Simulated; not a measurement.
# Relaxation energies, level shift and residence time of an excess hole in a model of glassy 85GeO2-15Al2O3

Holes trapped in an irradiated oxide glass colour it and hold charge, so I want to know how deep such a trap is and how long it lasts. I have density-functional runs on an 86-atom periodic model of the glass, with one electron removed and the atoms then allowed to relax. Before trusting them I check by hand what their energies and eigenvalues say about each other.

## Four energies and one integral

Let $R_0$ be the relaxed structure of the neutral cell and $R_q$ that of the cell with the hole. Each charge state gains energy on going to its own structure:

$$\lambda_q=E_q(R_0)-E_q(R_q),\qquad \lambda_0=E_0(R_q)-E_0(R_0).$$

Two parabolas of equal curvature would make these equal. I don't assume that.

The vertical level is $V=E(N)-E(N-1)$ at fixed atoms, minus the energy needed to remove the electron. Writing it out for both structures gives an identity:

$$V(R_q)-V(R_0)=\lambda_q+\lambda_0.$$

The eigenvalues offer a second route to $V$. The energy is stationary against small changes of the orbitals, so its derivative with respect to an occupation $f$ is just the eigenvalue (Janak's theorem). Hence

$$V=\int_0^1\epsilon(f)\,df\approx\tfrac12\left[\epsilon_0+\epsilon_q\right]=V_{\rm SJ}.$$

The approximation is that $\epsilon$ is linear in $f$. Its slope is then $U=\epsilon_0-\epsilon_q$, the curvature of the energy. It contains the self-interaction of the localised state and the interaction with periodic images and the neutralising background.

For release I take the hole back to the frontier level of the unrelaxed network, at a cost of about $\lambda_q$, and use $\tau=\nu^{-1}e^{\lambda_q/k_BT}$. This neglects any extra barrier on the way.

| quantity | symbol | value | unit | origin |
| --- | --- | --- | --- | --- |
| energy of the neutral cell on its own structure R₀, less −127961 eV | $E_0(R_0)$ | 0.44656 | eV | computed [1] |
| energy of the charged cell on R₀ (first step of its relaxation), same zero | $E_q(R_0)$ | −2.78233 | eV | computed [1] |
| energy of the charged cell on its relaxed structure R_q | $E_q(R_q)$ | −2.92597 | eV | computed [1] |
| energy of the neutral cell on R_q | $E_0(R_q)$ | 0.69154 | eV | computed [1] |
| highest filled level of the neutral cell on R₀, on the runs' scale (zero at the mean electrostatic potential) | $\epsilon_0(R_0)$ | 3.6165 | eV | computed [1] |
| highest filled level of the neutral cell on R_q | $\epsilon_0(R_q)$ | 4.2348 | eV | computed [1] |
| the same level in the charged cell on R_q (now empty in one spin) | $\epsilon_q(R_q)$ | 3.2032 | eV | computed [1] |
| distance from the highest filled to the lowest empty level of the neutral cell on R₀, zone centre (either may be an isolated state) | $E_g$ | 2.25 | eV | computed [1] |
| temperature | $T$ | 250 | K | chosen condition |
| attempt frequency | $\nu$ | 1.00×10¹³ | 1/s | assumed, of the order of a lattice vibration |
| unscreened image energy of a unit point charge in this cell, αe²/(8πε₀V^(1/3)) | $u$ | 1.93 | eV | from the cell, by an Ewald sum |

[1] Computed: unnamed code, Kohn-Sham DFT, LDA, PAW, plane waves; PAW set soft_1.

Constants: $k_B$ = 8.6173×10⁻⁵ eV/K.

## The numbers

All total energies are counted from $-127961$ eV. The relaxation energies are

$$\lambda_q=-2.78233-(-2.92597)=0.144\ \text{eV},$$

$$\lambda_0=0.69154-0.44656=0.245\ \text{eV}.$$

The vertical levels are

$$V(R_0)=0.44656-(-2.78233)=3.2289\ \text{eV},$$

$$V(R_q)=0.69154-(-2.92597)=3.6175\ \text{eV}.$$

The level therefore rises by $\lambda_q+\lambda_0=0.144+0.245=0.389$ eV, and subtracting the two values of $V$ gives the same, as it must.

The neutral cell's eigenvalue moves further into the gap of 2.25 eV:

$$\Delta\epsilon=4.2348-3.6165=0.618\ \text{eV}.$$

The midpoint and the curvature on $R_q$ are

$$V_{\rm SJ}=\frac{4.2348+3.2032}{2}=3.7190\ \text{eV},\qquad U=4.2348-3.2032=1.03\ \text{eV}.$$

On $R_0$ the eigenvalue already stands above the vertical level:

$$\delta(R_0)=3.6165-3.2289=0.39\ \text{eV}.$$

For a hole spread thinly through the solid this difference would be close to zero, so the frontier state is partly localised before any atom moves. After relaxation the spin sits mainly on a few oxygen atoms:

Atoms with the largest spin moments in the charged, relaxed cell (moments in spheres about the atoms) (computed: unnamed code, Kohn-Sham DFT, LDA, PAW, plane waves; PAW set soft_1):

| atom | moment (μB) | share of the summed magnitudes |
| --- | --- | --- |
| O | 0.20 | 0.25 |
| O | 0.18 | 0.22 |
| O | 0.12 | 0.14 |

At 250 K the residence time comes out as

$$\tau=\frac{\exp\left[0.144/(8.6173\times10^{-5}\times250)\right]}{1.00\times10^{13}\ \text{s}^{-1}}=8.0\times10^{-11}\ \text{s}.$$

Every 0.05 eV in the exponent changes this by a factor of about ten.

| step | symbol | value | unit |
| --- | --- | --- | --- |
| relaxation energy of the charged cell | $\lambda_q$ | 0.144 | eV |
| strain energy of the neutral network on R_q | $\lambda_0$ | 0.245 | eV |
| vertical level on R₀ from total energies | $V(R_0)$ | 3.2289 | eV |
| vertical level on R_q from total energies | $V(R_q)$ | 3.6175 | eV |
| move of the neutral cell's eigenvalue into the gap | $\Delta\epsilon$ | 0.618 | eV |
| sum of the relaxation energies | $\lambda_q+\lambda_0$ | 0.389 | eV |
| Slater–Janak estimate of the vertical level on R_q | $V_{\rm SJ}$ | 3.7190 | eV |
| curvature, the eigenvalue when filled less when empty | $U$ | 1.03 | eV |
| eigenvalue on R₀ against the vertical level there | $\delta(R_0)$ | 0.39 | eV |
| residence time | $\tau$ | 8.0×10⁻¹¹ | s |

| quantity | model | reference value | unit | model less reference |
| --- | --- | --- | --- | --- |
| vertical level on R_q: midpoint of two eigenvalues against the difference of total energies | 3.7190 | 3.6175 (a) | eV | +0.10 |
| the neutral cell's eigenvalue alone against the same difference | 4.2348 | 3.6175 (a) | eV | +0.617 |
| relaxation energy of the charged cell against the strain energy of the neutral one (equal for equal parabolas) | 0.144 | 0.245 (a) | eV | −0.101 (−41 %) |

(a) Full calculation, as in [1].

## What the comparison says

The references are total-energy differences from the same LDA runs, so the midpoint test concerns the linearity of $\epsilon(f)$ and not the quality of the functional. The midpoint is 0.10 eV too high, while the neutral eigenvalue alone is too high by 0.617 eV. The midpoint removes most of that error, but it is still too coarse for relaxation energies of this size. It also misplaces the level: the total energies put it almost exactly at the highest filled level of the unrelaxed neutral cell, 3.6165 eV, while the midpoint puts it 0.10 eV higher.

The sign of the miss means that $\epsilon(f)$ runs below its chord: it falls fastest when the first part of the electron is removed. The LDA exchange potential, which follows the cube root of the density, bends it that way. A hole that spreads over more oxygens as it forms would do the same; contraction of the orbital would do the opposite. I can argue these signs, but not the sizes.

The inequality $\lambda_0>\lambda_q$ could come from unequal curvatures, or from a more extended charged state on $R_0$ that lies below the trapped state's own parabola. The spin density of the full calculation supports a part for the second: before relaxation the hole is spread over more oxygen atoms, and its largest moment is clearly smaller than afterwards. The eigenvalues agree, since the excess over the vertical level is 0.39 eV on $R_0$ and 0.617 eV on $R_q$. This does not exclude unequal curvatures.

## Why I don't believe the residence time

The first trouble is the cell size. With $u=1.93$ eV, $\lambda_0$ lacks a term $u(1/\varepsilon_\infty-1/\varepsilon_s)$, because the neutral cell on $R_q$ keeps the ionic polarisation left by the hole. If I assume $\varepsilon_\infty\approx3$ and $\varepsilon_s\approx7$, plausible for such an oxide glass, that is very roughly 0.4 eV. If the hole is localised on $R_0$, $\lambda_q$ lacks the same term. If it is spread out there, $\lambda_q$ is instead too large by $u/\varepsilon_s$, roughly 0.3 eV, which is more than its whole value. The real case lies between, and the dielectric constants of this model weren't computed, so I add nothing. The inequality between the two relaxation energies survives either way.

The second trouble is the functional. Suppose the hole is shared thinly among many copies of the unrelaxed cell. By Janak's theorem its energy is then $-\epsilon_0(R_0)$, which is 0.39 eV below the cost of taking a whole electron from one cell. Relaxation recovers only 0.144 eV. Within LDA the shared hole wins by about 0.24 eV, and the missing image energy of the trapped hole would widen that margin. The small cell is what holds the hole together here.

LDA is known to favour spread-out carriers too much, so this doesn't show that the real glass fails to trap holes. It does mean that these runs give no reliable trap depth: 0.144 eV is only the relaxation energy in this cell, and 80 ps is neither a lifetime nor a lower bound. An extra barrier would lengthen the time; a spread-out final state would shorten it. This is also one small sample of a disordered solid, and another would have other traps.

## Next calculation

I would relax the hole again with a hybrid functional, its share of exact exchange chosen so that the eigenvalue, corrected for images, no longer depends on occupation. That should raise both relaxation energies, widen the gap and reduce the self-interaction part of $U$, and it could reverse the preference for a shared hole. With $\varepsilon_\infty$ and $\varepsilon_s$ computed for the same model, the size correction would raise $\lambda_0$; for $\lambda_q$ its sign depends on how far the hole is localised on $R_0$, which a larger cell would show.

Measured cost of this study's runs, whether or not they are used above (Al4Ge11O28, 86 atoms, k-mesh 1×1×1, cutoff 420 eV), all on 4 threads of Arm Neoverse V2, shared host:

| run | level | charge | runs | wall time |
| --- | --- | --- | --- | --- |
| relaxation of atoms | LDA | 0 | 1 | 2.1 min |
| SCF and DOS | LDA | 0 | 2 | 21 to 23 s each |
| relaxation of atoms | LDA, spin-polarised | -1 | 1 | 1.9 min |
| SCF and DOS | LDA, spin-polarised | +1 | 2 | 72 to 85 s each |
| relaxation of atoms | LDA, spin-polarised | +1 | 1 | 4.1 min |
